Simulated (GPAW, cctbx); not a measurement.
## How far are the atoms of Ba3Zn from free atoms?

Question: by how much does bonding change the X-ray structure factors of Ba3Zn, how firmly does DFT give the change, and what does a routine refinement make of it?

The cell comes from substitution in a known structure type and wasn't matched to any measured phase. All numbers below are calculated.

## 1. Find the equilibrium geometry

The density hangs on the geometry, so cell and atoms are relaxed first, with the symmetry held. The cutoff is set higher than for the density because stress converges slowly with plane waves.

Settings: GPAW 26.7.0, PBE, 570 eV, 3×3×3 k-points, Fermi–Dirac width 0.1 eV, BFGS to 0.03 eV/Å.

```text
cell
1.0
     0.000000000    0.000000000    6.231000000
     7.866000000    0.000000000    0.000000000
    -3.933000000    6.812155826    0.000000000
Ba Zn
6 2
Direct
0.750000000 0.173500000 0.826500000
0.750000000 0.173500000 0.347000000
0.750000000 0.653000000 0.826500000
0.250000000 0.826500000 0.653000000
0.250000000 0.347000000 0.173500000
0.250000000 0.826500000 0.173500000
0.750000000 0.666666667 0.333333333
0.250000000 0.333333333 0.666666667
```

```console
$ OMP_NUM_THREADS=1 mpirun -n 4 gpaw python run.py > gpaw.log
```

```text
BFGS:    0      -12.988636        0.325217
BFGS:    1      -12.993678        0.319688
BFGS:    2      -13.071385        0.168268
BFGS:    3      -13.074370        0.152170
...
BFGS:    9      -13.104654        0.038422
BFGS:   10      -13.104738        0.033556
BFGS:   11      -13.104975        0.024711
cell  6.3363 8.1350 8.1350  120.00 90.00 90.00
volume 363.145 A^3, largest force 0.006 eV/A, largest stress 0.09 GPa
```

After 11 steps the volume has changed by +8.8 % and the energy by -0.116 eV; the largest stress left is 0.09 GPa. It took 7.2 min on 4 cores of Arm Neoverse V2 (shared host), peak memory 1.7 GiB.

Relaxed structure: P6_3/mmc (no. 194), a = 8.1350 Å, b = 8.1350 Å, c = 6.3363 Å, α = 90.00°, β = 90.00°, γ = 120.00°.

| atom | mult. | x | y | z |
| --- | --- | --- | --- | --- |
| Ba1 | 6 | 0.1753 | 0.8247 | 3/4 |
| Zn1 | 2 | 2/3 | 1/3 | 3/4 |

## 2. The all-electron density

X-rays see the whole electron density, so the PAW density is rebuilt with its core regions. Subtracting spherical free atoms from the same code cancels the cores and leaves the deformation density Δρ, the part due to bonding.

Settings: PBE, 450 eV, 4×4×4 k-points, Fermi–Dirac width 0.1 eV; primitive cell of 8 atoms.

```console
$ OMP_NUM_THREADS=1 mpirun -n 4 gpaw python run.py > gpaw.log
```

```text
|iter:   1|       0s |  -12.414249 | +1.38 |       |
|iter:   2|       2s |  -13.307445 | +0.81 | -1.25 |
|iter:   3|       4s |  -13.486595 | +0.37 | -1.30 |
...
|iter:  77|     121s |  -12.879412c| -7.22 | -7.18c|
|iter:  78|     122s |  -12.879411c| -7.21 | -7.48c|
|iter:  79|     124s |  -12.879411c| -7.84c| -7.57c|
```

```text
grid (64, 80, 80)  electrons 396.000  moved by bonding 1.209 e
deformation density beyond 0.5 A of the nuclei: max 0.028, min -0.042 e/A^3
atom        x       y       z   Voronoi charge  moment
Ba1    0.7500  0.1753  0.8247      0.022       0.00
Ba2    0.7500  0.1753  0.3506      0.022       0.00
Ba3    0.7500  0.6494  0.8247      0.022       0.00
Ba4    0.2500  0.8247  0.6494      0.022       0.00
Ba5    0.2500  0.3506  0.1753      0.022       0.00
Ba6    0.2500  0.8247  0.1753      0.022       0.00
Zn7    0.7500  0.6667  0.3333     -0.066       0.00
Zn8    0.2500  0.3333  0.6667     -0.066       0.00
mean inner potential of superposed free atoms 15.037 V
total magnetic moment 0.000 muB
```

Deformation density in a plane through the shortest contact of the Ba atom at the origin, in 0.01 e/Å³ (clipped at ±99); x from -1.6 to 5.5 Å, y from 2.4 down to -2.4 Å:

```text
  0   1   1   0  -1  -1   1   2   2   1  -1  -1   0   1   1   0
  1   1   0   0  -1  -1   0   1   1   0  -1  -1   0   0   1   1
  1   0   0   0  -1  -1  -1   0   0  -1  -1  -1   0   0   0   1
  0   0   1   1   1   0   0   0   0   0   0   1   1   1   0   0
  0   0   2   0   0   2   1   0   0   1   2   0   0   2   0   0
 -1   0  -1   .  -2   1   2   0   0   2   1  -2   .  -1   0   0
  0   0  -3   .   .  -1   1  -1  -1   1  -1   .   .  -3   0   0
  0   0  -3   .  -2   0   0  -1  -1   0   0  -1   .  -3   0   0
  0   0   0  -1   0   2   0  -1  -1   0   1   0  -1   0   0   0
  0   0   0   0   1   0   0   0   0   0   0   1   0   0   0   0
  0   0  -1   0   0   0   0   0   0   0   0   0   0  -1   0   0
  0   0  -1   0   0   1   1   1   1   1   1   0   0  -1   0   0
  0   0  -1   0   1   1   0   0   0   0   1   1   0  -1   0   0
```

Atoms in or within 0.15 Å of the plane: Ba (0.0, 0.0), Ba (3.9, 0.0) Å. Dots mark points within about 0.45 Å of a nucleus; large values next to them are atomic features.

Zn gains most (-0.07 e) and Ba loses most (+0.02 e), as electronegativity suggests. Along the shortest contact from the Ba atom at the map's origin, Ba–Ba at 3.86 Å, Δρ is -0.01 e/Å³ at the midpoint: little piles up between the atoms, as is usual in a metallic crystal, which this run finds. At the midpoints of other shortest contacts it is +0.01 (Ba–Zn, 3.87 Å) e/Å³. Point values carry grid noise of about 0.01 e/Å³. The run needed 79 iterations, 2.2 min.

## 3. Structure factors

The Fourier components of Δρ, added to those of the free atoms, give the static X-ray structure factors; the Mott–Bethe relation turns them into the Fourier components V of the potential that fast electrons feel.

```text
static structure factors of the conventional cell: F in electrons, V (Mott-Bethe) in volts
   h  k  l      d  |F| table  |F| free   |F| DFT   change   |V| free  |V| DFT  change %
   1  0  0  7.0451     4.402     4.442     4.533    0.091     0.425    0.368    -13.4
   1  0  1  4.7112    51.078    51.185    51.317    0.133     1.760    1.723     -2.1
   1  1  0  4.0675    42.354    42.415    42.278   -0.137     1.382    1.411      2.1
   2  0  0  3.5226   169.920   169.980   169.794   -0.187     4.098    4.127      0.7
   0  0  2  3.1681   335.663   335.673   335.448   -0.225     7.643    7.671      0.4
   2  0  1  3.0788   285.912   285.901   285.727   -0.174     6.407    6.428      0.3
   1  0  2  2.8894     3.800     3.838     3.945    0.107     0.135    0.124     -8.4
   2  1  0  2.6628    53.752    53.821    54.050    0.229     1.165    1.144     -1.8
   1  1  2  2.4994    38.253    38.427    38.744    0.317     0.836    0.811     -3.0
   2  1  1  2.4548    14.826    14.982    15.226    0.244     0.349    0.330     -5.3
   2  0  2  2.3556   153.782   153.746   153.678   -0.068     2.970    2.974      0.2
   3  0  0  2.3484    42.176    42.400    42.589    0.189     0.872    0.859     -1.5
   3  0  1  2.2020    55.247    55.280    55.269   -0.011     1.035    1.035      0.1
   2  1  2  2.0384    49.509    49.691    49.738    0.046     0.899    0.897     -0.3
```

The largest X-ray change is +0.32 e on 112, 0.8 % of |F|. For electrons V goes as (Z − F)/g², so a change of F counts against Z − F, which is small at low angle and wherever the atoms' terms cancel: |V| of 100 moves by -13.4 % (0.42 to 0.37 V) against +2.0 % in |F|. The last three rows still change by up to 0.19 e; the table stops while the angles are still low. The tabulated Hartree–Fock atoms differ from the free DFT atoms by up to 0.22 e, so the choice of reference atom matters too.

## 4. Which functional?

The same geometry is run with other functionals, to see whether the bonding signal is larger than the spread between approximations. Free atoms are LDA for LDA and PBE otherwise; meta-GGAs and hybrids keep PBE cores. Any other changed setting is in the row's label.

```
 run  ΔF 112 (e)  ΔF 211 (e)  ΔF 210 (e)  q(Zn) (e)  moved (e)     time
 PBE      +0.317      +0.244      +0.229     -0.066      1.209  2.2 min
 LDA      +0.291      +0.229      +0.200     -0.064      1.149  2.5 min
SCAN      +0.352      +0.260      +0.272     -0.180      1.482  4.3 min
```

At the base's settings ΔF(112) spans +0.291 to +0.352 e, a spread of 19 % of the PBE value; over the three listed reflections the spread is at most 31 %, so the sign holds and the size hangs on the functional. Times are from shared hosts.

## 5. What a spherical-atom refinement makes of it

Routine crystallography fits spherical atoms. To see the bias, intensities are simulated from tabulated atoms plus the DFT change ΔF, so that bonding alone can misfit (23036 reflections of the full sphere, merged to the counts below, to 0.4 Å, 1 % proportional noise plus counting noise, assumed isotropic U as listed, Δρ smeared by the mean U) and refined with cctbx over different ranges.

```csv
range,data,R1,GooF,U Ba1 (true 0.005),U Zn1 (true 0.0063),largest shift (Å),"Δρ max, min (e/Å³)"
all data,1155,0.0041,0.95,0.0050,0.0063,0.0000,"0.42, -0.36"
"low resolution, d > 0.84",148,0.0029,0.94,0.0049,0.0062,0.0000,"0.09, -0.13"
"high order, d < 0.75",955,0.0047,0.95,0.0050,0.0063,0.0000,"0.33, -0.34"
"occupancies free, d > 0.7",241,0.0029,0.93,0.0050,0.0062,0.0000,"0.17, -0.12"
```

With all data GooF is 0.95, so at this noise the bonding hardly shows; the top residual peak lies 2.26 Å from Ba and 2.26 Å from Ba. No U is off by more than 3 s.u. at low resolution. With Ba1 held at 1 and the scale free, the other occupancies refine to Zn1 0.997(0.001), on sites that are all full: they absorb part of the misfit, and only ratios to the fixed site mean anything.

## 6. Answer

Bonding moves 1.21 e in the primitive cell of Ba3Zn and changes the structure factors of the conventional cell in the table above by at most 0.32 e (112, 0.8 %), and among reflections above 2 % of the strongest by up to 1.6 % (211). The shortest bond, Ba–Ba, has Δρ = -0.01 e/Å³ at its midpoint, with no localised bond charge. At the base's settings ΔF(112) spans +0.291 to +0.352 e, a spread of 19 % of the PBE value; over the three listed reflections the spread is at most 31 %, so the sign holds and the size hangs on the functional. With all data GooF is 0.95, so at this noise the bonding hardly shows. Limits: static density, frozen cores, no spin–orbit coupling.

[Outputs are excerpts: Python notices, other lines and further rows are left out; steps that failed or that the build refused (PBEsol, TPSS) are not shown.]

[Logs are printed without paths, hosts, clocks, repeated set-up lines and the standing remarks that a program may print on its own settings, such as how far it seeks lower states.]
